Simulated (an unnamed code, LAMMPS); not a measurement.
# An extra electron or hole in a frame of ionic liquid triethylsulfonium TFSI- with water from 300 K (120 atoms), part 3 of 5

Does an extra electron or hole in a frame of ionic liquid triethylsulfonium TFSI- with water from 300 K (120 atoms) stay spread out, or do the atoms trap it?

unnamed code; Kohn-Sham DFT, PBE+D3(BJ), PAW (set soft_2), plane waves.

The cell: 24 C, 9 S, 51 H, 3 N, 15 O and 18 F. The network of contacts between molecules at the start is that of the classical potential that made the cell. Only the Γ point is sampled, in a cell whose shortest periodic width is 11 Å. The liquid is relaxed first.

So far. Step 2 (Single point at the start): The r.m.s. force at the start is 1.0 eV/Å. Step 3 (Relaxation): The relaxation converged after 57 steps, 8.25 eV below its start, with a largest force component of 0.052 eV/Å.

## 4. Single point at the relaxed geometry

The electronic structure is read at the final geometry, in a run of its own.

input.yaml

```yaml
crystal:
  lattice:
    - [11.4726, 0.0, 0.0]
    - [0.0, 11.4726, 0.0]
    - [0.0, 0.0, 11.4726]
  atoms:
    - { symbol: C, position: [0.35669, 0.16839, 0.76739] }
    - { symbol: C, position: [0.24295, 0.10159, 0.75377] }
    - { symbol: S, position: [0.26358, 0.94634, 0.77847] }
    - { symbol: C, position: [0.11413, 0.89369, 0.78923] }
    - { symbol: C, position: [0.06443, 0.9171, 0.90959] }
    - { symbol: C, position: [0.31026, 0.89269, 0.63641] }
    [... 108 atom lines left out ...]
    - { symbol: O, position: [0.59778, 0.14574, 0.98775] }
    - { symbol: H, position: [0.67826, 0.12047, 0.98029] }
    - { symbol: H, position: [0.60722, 0.23025, 0.98662] }
    - { symbol: O, position: [0.70413, 0.93013, 0.62712] }
    - { symbol: H, position: [0.75733, 0.92195, 0.56096] }
    - { symbol: H, position: [0.65862, 0.99993, 0.61013] }
kpoints:
  mp_grid: { grid: [1, 1, 1] }
hamiltonian:
  xc: pbe
  dispersion: d3bj
scf:
  occupations: { method: fermi_dirac, width: 0.05 }
output:
  forces: true
  stress: true
  populations: true
  dos:
    method: { smearing: { sigma: 0.1 } }
    de: 0.1
    projected: { site_lists: { C: [C], F: [F], H: [H], "N": ["N"], O: [O] } }
  eigenvalues: true
  write_density: true
  write_potential: true
  volumetric_format: npy
  elf: true
```

Run with:

```
dft run input.yaml --threads 4 --pin off --max-ram 12288MiB --backend cpu --events-out ev --progress --plain --runs-dir out
```

Numbers of over 12 decimals in the logs are rounded to 6 here.

Log:

```text
[...]
Crystal: 120 atoms, lattice volume = 1510.030 Å³
Basis set: ecut = 420 eV, 29423 PW (Γ), exchange–correlation on 160×160×160 points (8 copies of the dense FFT grid, shifted against one another)
Bands: 336, of which v1, the nominal top of the filled ones, is band 216 counted from 1 (215 counted from 0)
Symmetry: 1 space group operations
[...]
k-points: 1
[...]
SCF iter   1: F=—  HF=-39158.972385 eV  |F-HF|=—  |Δ(HF+E_count)|=         —  Δρ=5.35e-3  dr2=4.63e-1  ethr=1.77e-3  ⟨swp⟩=6.0  Hψ=1573  notcnv=0  defer=49
[...]
SCF iter  10: F=-39158.850919 eV  HF=-39158.850919 eV  |F-HF|=4.27e-8  |Δ(HF+E_count)|=   1.54e-8  Δρ=2.09e-6  dr2=6.49e-8  ethr=2.31e-11  ⟨swp⟩=19.0  Hψ=2951  notcnv=0
SCF 1 converged in 10 iterations: F = -39158.850919 eV  dr2 = 6.49e-8
[...]
WARN: The input density's exchange-correlation potential varies sharply where the density is thin. Do not read a vacuum level from v_tot or v_xc, or from such a field of the output density. On a cell that repeats whose density bears no net charge and no dipole along the vacuum's axis use v_es (v_loc + v_h of the components); [...]
SCF converged after 10 iterations
Free energy (F): -39158.850919 eV
[...]
Internal energy: -39158.850919 eV  (E = F + TS)
E sigma→0 (E₀):  -39158.850919 eV
Fermi energy:    1.635771 eV
[...]
--- Forces (eV/Å), atoms counted from 1 ---
  atom   1  C      0.00008479    -0.00642501     0.00712849
  atom   2  C     -0.01629712     0.00453567    -0.00718850
  atom   3  S      0.01749577    -0.00414625     0.00563972
  atom   4  C     -0.00147356     0.01166182     0.00315427
  atom   5  C      0.00478394    -0.00427645    -0.00253723
  atom   6  C      0.00279858     0.00469304    -0.01359970
  atom   7  C     -0.00167175     0.00004562     0.00303866
  atom   8  H     -0.00277323    -0.00338189     0.00006404
  atom   9  H      0.00256593     0.00170227    -0.00596690
  atom  10  H      0.00282636     0.00486858    -0.00113057
  atom  11  H      0.00391685     0.00205872    -0.00315853
  atom  12  H     -0.00177810     0.00040609     0.00829335
  atom  13  H     -0.00412923     0.00165994    -0.00210822
  atom  14  H     -0.00255146    -0.00521583     0.00141206
[...]
atom 119  H     -0.00181720    -0.00141799     0.00271570
  atom 120  H      0.00518917     0.00080306    -0.00652819
  max |Σ_I F_I| component: 1.31e-4 eV/Å
--- Stress (GPa, compression-positive) ---
       -0.225322      -0.062594      -0.070971
       -0.062594      -0.299075       0.055068
       -0.070971       0.055067      -0.210991
  P = ⅓ Tr σ = -0.2451 GPa (-2.451 kbar)
--- Band table (eV) ---
[...]
--- Löwdin populations: 120 sites ---
  site symbol       q [e]
     0      C      4.4634
     1      C      4.3456
     2      S      5.2278
[...]
119      H      0.5942
  spilling = 0.015458 (of n_electrons = 432.000000)
```

Run time: 22 s. Hardware: 4 threads of Intel Xeon at 2.80GHz (Skylake/Cascade Lake), shared host; peak memory 1.9 GiB; 75 s of CPU time.

The program notes that the exchange-correlation potential is rough where the density is thin.

Read from the output:

```
free energy                                      : -39158.8509 eV
free energy per atom                             : -326.3238 eV/atom
SCF cycles                                       : 10
pressure                                         : -0.2451 GPa
r.m.s. force component                           : 0.01018 eV/Å
longest force                                    : 0.05306 eV/Å
Fermi energy                                     : 1.636 eV
gap (highest filled to lowest empty level) : 4.88 eV
spilling of the projection                       : 0.01546
```

Löwdin charges by element and coordination (they lack the spilled electrons, 0.056 e an atom on average):

```csv
element,coordination,atoms,mean charge (e),spread,least,most
C,all,24,-0.133,0.466,-0.464,0.677
F,all,18,-0.213,0.0083,-0.224,-0.196
H,all,51,0.236,0.062,0.174,0.408
N,all,3,-0.902,0.0084,-0.914,-0.894
O,all,15,-0.733,0.0102,-0.747,-0.709
O,1,12,-0.734,0.0084,-0.747,-0.723
O,2,3,-0.728,0.0144,-0.743,-0.709
S,all,9,1.71,0.657,0.772,2.19
S,3,3,0.777,0.0046,0.772,0.783
S,4,6,2.17,0.0081,2.16,2.19
```

States in the cell by windows of 1 eV, zero at the Fermi level; the larger projections on atomic orbitals stand beside the total:

```csv
from (eV),to (eV),total,C p,O p,F p,H s,C s
-18,-17,0.0,0.0,0.0,0.0,0.0,0.0
-17,-16,1.8,0.1,0.0,0.0,0.4,1.1
-16,-15,12.4,0.8,0.0,0.4,2.4,6.6
-15,-14,14.1,1.3,0.1,3.0,1.0,3.6
-14,-13,7.6,0.4,0.1,2.1,0.4,1.1
-13,-12,9.2,1.7,0.0,0.1,2.8,3.6
-12,-11,32.0,6.7,0.6,13.6,2.2,2.2
-11,-10,13.0,2.5,0.1,7.1,0.7,0.6
-10,-9,6.0,0.3,2.4,0.9,0.2,0.0
-9,-8,30.5,10.2,6.8,1.6,5.0,0.3
-8,-7,56.6,7.9,8.7,28.7,3.3,0.1
-7,-6,52.3,12.9,2.2,30.5,4.2,0.1
-6,-5,37.7,14.4,6.3,4.8,8.3,0.0
-5,-4,40.9,7.8,20.1,0.7,5.2,0.2
-4,-3,28.9,2.0,16.7,2.0,0.5,0.7
-3,-2,11.0,0.2,8.2,0.2,0.0,0.1
-2,2,0.0,0.0,0.0,0.0,0.0,0.0
2,3,13.4,3.2,0.1,0.0,1.3,1.7
3,4,23.6,3.8,1.9,0.9,3.1,1.9
4,5,35.4,6.7,3.0,1.6,4.6,2.3
```

Between -26 and -18 eV lie 42 more states.

The stored curve holds about 396 of the 432 electrons; the rest, give or take the few that broadening carries across the Fermi level, lie in deeper levels below its range.

Not all projections were asked for or kept, so they needn't add up to the total.

The levels nearest the highest filled one (over half full), pooled over k-points and spins:

```csv
level less the highest filled one (eV),occupation
-0.538,2
-0.388,2
-0.311,2
-0.266,2
-0.0891,2
0,2
4.88,0
4.97,0
5.01,0
5.02,0
5.10,0
5.30,0
```

Electrostatic potential energy in the ab plane at fractional z = 0.168, with atoms of S and C and H and O and F within 0.2 Å of it. With pseudopotentials it is smooth inside the atoms' cores, unlike the true potential.

Values in eV, 13 rows by 16 columns, each cell a mean:
```
  4 -16 -13 -14 -39 -14   5   5   4   4   5   5   5   6   6   6
  6   3   0  -1  -6   2   5  -2 -14  -3   3   4   5   6   6   6
  6   1 -13   0   5   5   2 -24 -35 -20   2   4   5   6   6   6
  6  -6 -37  -8   6   5   0 -17 -19  -4   3   5   5   6   6   6
  6   6   3   6   6   4 -10 -40 -18   1   4   0  -1   5   5   6
  6   6   6   6   5   4   2  -6 -12  -1   4 -24 -32  -1   2   4
  4   2   4   5   5   4   4   5   5   5   5   2  -4 -10  -1   4
  3 -20  -5   2  -1  -4   4   5   6   6   6   6  -2 -39 -17   5
  2 -22 -35 -17 -25 -11   4   5   6   5   6   6   5  -4   2   5
 -1 -12  -9  -6 -12   2   5   6   5   4   6   6   6   6   5   4
  4   4   4   4  -1   3   5   6   5   5   6   6   6   5   1   3
  5   4   5   4   5   5   6   6   6   6   6   6   6   6   5   5
  1 -29 -15   1  -1   4   6   6   6   6   6   6   6   6   6   6
```
Columns run along a (11.5 Å; values clipped at the 3rd and 97th percentile), rows up along b (11.5 Å). Atoms in or near the plane, at fractional coordinates: S at (0.52, 0.80), C at (0.46, 0.65), C at (0.13, 0.33), H at (0.10, 0.42), H at (0.31, 0.37), O at (0.15, 0.73), F at (0.10, 0.00), F at (0.28, 0.95), F at (0.75, 0.57), F at (0.85, 0.41).

ELF in the ab plane at fractional z = 0.168, with atoms of S and C and H and O and F within 0.2 Å of it. It is the smooth field of the valence electrons, not physical close to the nuclei.

Values in units of 1e-1, 13 rows by 16 columns, each cell a mean:
```
4.3 6.7 4.7 4.8 6.7 7.5 1.2 2.5 2.5 0.3 0.1 0.1 0.0 0.0 0.0 0.2
0.2 0.7 1.4 1.9 5.0 3.9 2.8 9.2 8.0 3.1 0.5 0.2 0.1 0.0 0.2 0.4
0.5 4.2 5.9 4.2 0.8 0.1 5.0 8.4 2.8 5.8 1.3 0.2 0.0 0.0 0.4 0.9
1.1 7.1 6.4 7.6 1.9 0.3 2.8 7.3 7.4 3.7 0.6 0.1 0.2 0.1 0.0 0.1
0.4 4.0 6.5 4.3 0.4 1.0 5.7 3.1 7.7 4.3 0.5 4.2 5.9 1.2 2.0 2.2
1.1 0.1 0.5 0.2 0.1 0.6 2.2 4.6 9.5 6.5 2.3 7.8 7.4 2.6 4.1 6.0
1.0 5.6 4.3 0.2 0.4 0.5 0.4 0.4 3.1 1.3 1.0 4.0 3.2 4.2 2.5 1.2
4.6 9.8 7.8 2.4 6.9 8.0 3.1 0.0 0.0 0.0 0.0 0.4 5.4 7.1 7.5 1.6
4.6 7.2 5.4 7.4 7.7 9.1 4.5 0.2 2.0 2.3 0.7 0.2 3.4 5.7 3.9 0.5
6.9 9.3 5.5 6.0 8.3 5.8 0.5 0.5 5.2 6.5 2.9 0.1 0.0 0.4 2.0 1.0
1.1 2.7 0.6 3.4 9.0 4.7 0.2 0.3 1.0 1.7 0.5 0.0 0.0 2.9 8.9 6.4
0.6 3.0 2.4 0.2 0.5 0.1 0.3 0.5 0.1 0.5 0.8 0.2 0.0 1.3 5.1 3.0
4.7 7.5 6.6 1.5 5.1 4.2 0.4 0.0 0.1 0.5 0.6 0.1 0.0 0.0 0.1 0.2
```
Columns run along a (11.5 Å), rows up along b (11.5 Å). Atoms in or near the plane, at fractional coordinates: S at (0.52, 0.80), C at (0.46, 0.65), C at (0.13, 0.33), H at (0.10, 0.42), H at (0.31, 0.37), O at (0.15, 0.73), F at (0.10, 0.00), F at (0.28, 0.95), F at (0.75, 0.57), F at (0.85, 0.41).

The highest filled and lowest empty levels differ by 4.88 eV (at Γ alone); a semilocal functional tends to put such gaps too low. In a disordered cell it changes from sample to sample and from frame to frame. Mean Löwdin charges: C -0.13, F -0.21, H +0.24, N -0.90, O -0.73, S +1.71 e (they miss 1.5 % of the electrons, so they add up to more than the cell's charge).

## 5. An extra electron, atoms held

The electron count changes by one with the atoms held: a vertical process, on a uniform background, with spin and a narrow Fermi–Dirac smearing. Its energy against the neutral cell hangs on the program's zero of potential.

input.yaml

```yaml
crystal:
  lattice:
    - [11.4726, 0.0, 0.0]
    - [0.0, 11.4726, 0.0]
    - [0.0, 0.0, 11.4726]
  atoms:
    [... the 120 atom lines of step 4 ...]
total_charge: -1
kpoints:
  mp_grid: { grid: [1, 1, 1] }
hamiltonian:
  xc: pbe
  dispersion: d3bj
scf:
  occupations: { method: fermi_dirac, width: 0.01 }
  lower_state_search: "off"
output:
  forces: true
  stress: true
  populations: true
  dos:
    method: { smearing: { sigma: 0.08 } }
    de: 0.1
    projected: { site_lists: { C: [C], F: [F], H: [H], "N": ["N"], O: [O] } }
  eigenvalues: true
  write_density: true
  write_potential: true
  volumetric_format: npy
magnetization:
  spin_polarized: true
  initial_magnetization: 1
```

Log:

```text
[...]
Crystal: 120 atoms, lattice volume = 1510.030 Å³
Basis set: ecut = 420 eV, 29423 PW (Γ), exchange–correlation on 160×160×160 points (8 copies of the dense FFT grid, shifted against one another)
Bands: 337, of which v1, the nominal top of the filled ones, is band 217 counted from 1 (216 counted from 0)
Symmetry: 1 space group operations
[...]
k-points: 1
[... 13 lines on functional and potentials left out ...]
Starting moments: Σ|m| = 1 μB on 120 of 120 sites
[...]
SCF iter   1: F=—  HF=-39219.673868 eV  |F-HF|=—  |Δ(HF+E_count)|=         —  Δρ=5.88e-2 (↑5.85e-2 ↓5.88e-2)  dr2=2.12e2  dr2_m=7.34e-2  M=1.000 μB ∫|m|=1.023 μB  β_m=1.00  ethr=3.10e-3  ⟨swp⟩=5.0  Hψ=2802  notcnv=0  defer=203
[...]
spin=Collinear: Resta preconditioning applied to the charge; magnetization (m = ρ↑ − ρ↓) channel mixes plain (no charge-response kernel on spin).
SCF iter   2: F=—  HF=-39172.400557 eV  |F-HF|=—  |Δ(HF+E_count)|=         —  Δρ=3.24e-2 (↑3.24e-2 ↓3.20e-2)  dr2=5.85e1  dr2_m=1.06e-1  M=0.917 μB ∫|m|=1.024 μB  β_m=0.30  ethr=3.10e-3  ⟨swp⟩=3.0  Hψ=1196  notcnv=0  defer=229
[...]
SCF iter  14: F=—  HF=-39154.611290 eV  |F-HF|=—  |Δ(HF+E_count)|=   3.20e-2  Δρ=1.67e-3 (↑1.67e-3 ↓3.17e-4)  dr2=2.44e-1  dr2_m=6.85e-3  M=0.998 μB ∫|m|=1.076 μB  β_m=0.30  ethr=8.98e-6  ⟨swp⟩=4.0  Hψ=861  notcnv=0  defer=223
[...]
spin-set hold released at iteration 14 (site moments contracting): the magnetisation degrees of freedom join the quasi-Newton model from the next iteration; the mixer history was flushed
SCF iter  15: F=—  HF=-39154.642094 eV  |F-HF|=—  |Δ(HF+E_count)|=   3.08e-2  Δρ=5.21e-3 (↑5.21e-3 ↓2.48e-4)  dr2=1.63e0  dr2_m=9.94e-2  M=0.994 μB ∫|m|=1.102 μB  β_m=0.17  ethr=8.98e-6  ⟨swp⟩=5.0  Hψ=873  notcnv=0  defer=223  recentre
[...]
SCF iter  34: F=-39154.598477 eV  HF=-39154.598477 eV  |F-HF|=7.28e-10  |Δ(HF+E_count)|=  2.33e-10  Δρ=1.27e-7 (↑1.27e-7 ↓4.35e-8)  dr2=9.55e-10  dr2_m=5.12e-11  M=0.999 μB ∫|m|=1.067 μB  ethr=1.64e-12  ⟨swp⟩=6.5  Hψ=3017  notcnv=0
SCF 1 converged in 34 iterations: F = -39154.598477 eV  dr2 = 9.55e-10
[...]
SCF converged after 34 iterations
Magnetization: 0.9993 μB (216.9996 up, 216.0004 down)
Absolute magnetization: 1.0687 μB (∫|ρ↑−ρ↓|, with the PAW one-centre terms)
[...]
Per-site moments (μB) at R_I (Å): [(-0.000259154, 0.451929), (0.014214, 0.453162), (0.038958, 0.750332), (0.00454853, 0.452301), (0.00058879, 0.452141), [...]
Free energy (F): -39154.598477 eV
[...]
Internal energy: -39154.590647 eV  (E = F + TS)
E sigma→0 (E₀):  -39154.594562 eV
Entropy (-TS):   -0.007831 eV (-0.065 meV/atom)
Fermi energy:    4.392365 eV
[...]
--- Forces (eV/Å), atoms counted from 1 ---
  atom   1  C     -0.07459646    -0.00192297    -0.00506721
  atom   2  C     -0.32459421     0.36313004    -0.37249513
  atom   3  S      0.61115881    -1.05501034     0.83170701
  atom   4  C     -0.13285491     0.24382493    -0.04615270
  atom   5  C     -0.12898900    -0.02263680    -0.07457379
  atom   6  C      0.07997330     0.16132365    -0.10319746
  atom   7  C      0.00141884     0.03375895    -0.08702160
  atom   8  H     -0.00463622    -0.03334799     0.00336003
  atom   9  H     -0.00817974    -0.00752660     0.00336789
  atom  10  H      0.02635718     0.01529119    -0.00016437
  atom  11  H      0.03621128     0.00525117    -0.02875773
  atom  12  H     -0.06973947     0.21925153    -0.15354195
  atom  13  H     -0.10178929     0.02277213     0.04590214
  atom  14  H      0.02214058     0.06132522     0.01157162
[...]
atom 119  H      0.00031633    -0.00561016    -0.01093281
  atom 120  H     -0.01392677    -0.01477977    -0.01011343
  max |Σ_I F_I| component: 2.94e-5 eV/Å
--- Stress (GPa, compression-positive) ---
       -0.029860      -0.086630      -0.029813
       -0.086630      -0.022421      -0.179249
       -0.029813      -0.179249      -0.089595
  P = ⅓ Tr σ = -0.0473 GPa (-0.473 kbar)
--- Band table (eV) ---
[...]
--- Löwdin populations: 120 sites ---
  site symbol       q [e]    m [muB]
     0      C      4.4664     0.0004
     1      C      4.3934     0.0713
     2      S      5.2821     0.1095
[...]
119      H      0.5949     0.0003
  spilling = 0.015760 (of n_electrons = 433.000000)
```

Elapsed: 85 s, on 4 threads; peak memory 3 GiB.

An extra electron, atoms held: the energy stands 4.25 eV above that of the reference, with a moment of 1.00 μB.

The levels nearest the highest filled one (over half full), pooled over k-points and spins:

```csv
level less the highest filled one (eV),occupation
-5.46,1
-5.31,1
-5.31,1
0,0.869
0.0378,0.131
0.0983,0
0.0995,0
0.144,0
```

Spin density in the ab plane at fractional z = 0.168, with atoms of S and C and H and O and F within 0.2 Å of it.

Ten even steps from '_' (-0.19 × 1e-2 e/Å³) to '@' (4.49 × 1e-2 e/Å³), each cell a mean:
```
________________________________________________________________
________________________________........________________________
______________________________..==++==::________________________
________________________________++@@**::________________________
__________________________..::::..::..__________________________
__________________________......________________________________
__________..__________________..________________________________
____________________________--%%++..____________________________
____________________________::--::..____________________________
__________________________..::..________________________________
__________________________........______________________________
____________________________....________________________________
____......______________________________________________________
____..::..______________________________________________________
________________________________________________________________
________::______________________________________________________
____..::::..____________________________________________________
________________________________________________________________
________________________________________________________________
________________________________________________________________
________________________________________________________________
________________________________________________________________
________________________________________________________________
________________________________________________________________
```
Columns run along a (11.5 Å), rows up along b (11.5 Å). Atoms in or near the plane, at fractional coordinates: S at (0.52, 0.80), C at (0.46, 0.65), C at (0.13, 0.33), H at (0.10, 0.42), H at (0.31, 0.37), O at (0.15, 0.73), F at (0.10, 0.00), F at (0.28, 0.95), F at (0.75, 0.57), F at (0.85, 0.41).

(Continued in part 4 of 5.)

[Logs are printed without paths, hosts, clocks, repeated set-up lines and the standing remarks that a program may print on its own settings, such as how far it seeks lower states.]

[Hosts, paths, dates, database ids (printed as entryN), source tags and the programs' standing remarks are cut or masked in the printed files.]
